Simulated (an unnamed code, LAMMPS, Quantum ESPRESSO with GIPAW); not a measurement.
# Si3La2Al4CaO16: which units give the 29Si lines?

The model is a lanthanum aluminosilicate glass of 26 atoms, Si3La2Al4CaO16, relaxed by DFT. Its 29Si parameters were calculated by GIPAW (PBE, shifts against TMS).

Simulated spectrum: 29Si MAS at 10 kHz, 16.4 T (138.8 MHz), lines broadened by 4 ppm; rigid lattice, with dipolar and J couplings left out.

δ (ppm), intensity and a bar:
```
     13.4       0.00 
      8.0       0.00 
      2.7       0.00 
     -2.7       0.00 
     -8.1       0.01 
    -13.5       0.00 
    -18.8       0.00 
    -24.2       0.00 
    -29.6       0.00 
    -35.0       0.00 
    -40.3       0.00 
    -45.7       0.00 
    -51.1       0.00 
    -56.4       0.00 
    -61.8       0.00 
    -67.2       0.01 
    -72.6       0.02 
    -77.9       0.43 #############
    -80.2       1.00 ##############################
    -83.3       0.23 #######
    -88.7       0.06 ##
    -92.7       0.52 ################
    -94.0       0.37 ###########
    -99.4       0.01 
   -104.8       0.00 
   -110.2       0.00 
   -115.5       0.00 
   -120.9       0.00 
   -126.3       0.00 
   -131.7       0.00 
   -137.0       0.00 
   -142.4       0.00 
   -147.8       0.00 
   -153.1       0.01 
   -158.5       0.00 
   -163.9       0.00 
   -169.3       0.00 
   -174.2       0.00
```

Well-separated maxima, weaker and overlapping ones left out (ppm: height): -80.2: 1.00, -92.7: 0.52. Spinning sidebands lie 72 ppm apart.

| line | δ_iso (ppm) | span on the shift scale (ppm) |
| --- | --- | --- |
| 1 | -80.0 | 33.7 |
| 2 | -80.4 | 57.5 |
| 3 | -92.7 | 32.6 |

Which structural unit stands behind each line?

In the model: Q4: line 1; Q3: line 2; Q2: line 3. Some classes lie closer than the error of the calculation, or overlap, so these parameters alone don't settle every line.

```csv
atom,surroundings,further,mean bond (Å),bridge angle (°),δ_iso (ppm)
Si1,Q4,"next 3 Al, 1 Si",1.646,123,-80.0
Si2,Q3,"next 2 Al, 1 Si",1.642,124,-80.4
Si3,Q2,next 2 Al,1.641,144,-92.7
```

The mean 29Si shift doesn't fall clearly at every step from Q2 to Q4 here (+12.3 and +0.4 ppm per bridge), as the usual order would have it; the classes hold few atoms. The shares of structural units belong to this one small cell, cooled at 100 K/ps, and are not those of a real glass. The swapped cations sit on sites inherited from the quenched model, so the network has not adjusted to them beyond a local relaxation. Spin-orbit coupling is missing, which matters for the heavy atoms and their light neighbours. The k mesh (2×2×2, shifted) is coarse and was not converged for this cell. The reference line of 29Si has a scatter of 1.4 ppm.

Wall times in the study that this comes from, which may hold more runs than are used here (PBE, CaLa2Al4Si3O16, 26 atoms, k-mesh 2×2×2, cutoff 75 Ry), all on 4 MPI ranks of Arm Neoverse V2, shared host:

| program | run | wall time |
| --- | --- | --- |
| Quantum ESPRESSO's pw.x | SCF | 10 min |
| Quantum ESPRESSO's gipaw.x | NMR shieldings | 66 min |

Each time is that of one step. Some steps read the files of earlier runs, which need not all be listed here.

[Logs are printed without paths, hosts, clocks, repeated set-up lines and the standing remarks that a program may print on its own settings, such as how far it seeks lower states.]

[Hosts, paths, dates, database ids (printed as entryN), source tags and the programs' standing remarks are cut or masked in the printed files.]

[Where a shifted k mesh is named, it is that of the shielding runs; field gradients and relaxations by the unnamed code can have run on the unshifted mesh.]

[This study's Quantum ESPRESSO runs used a patched development version (8.0dev).]
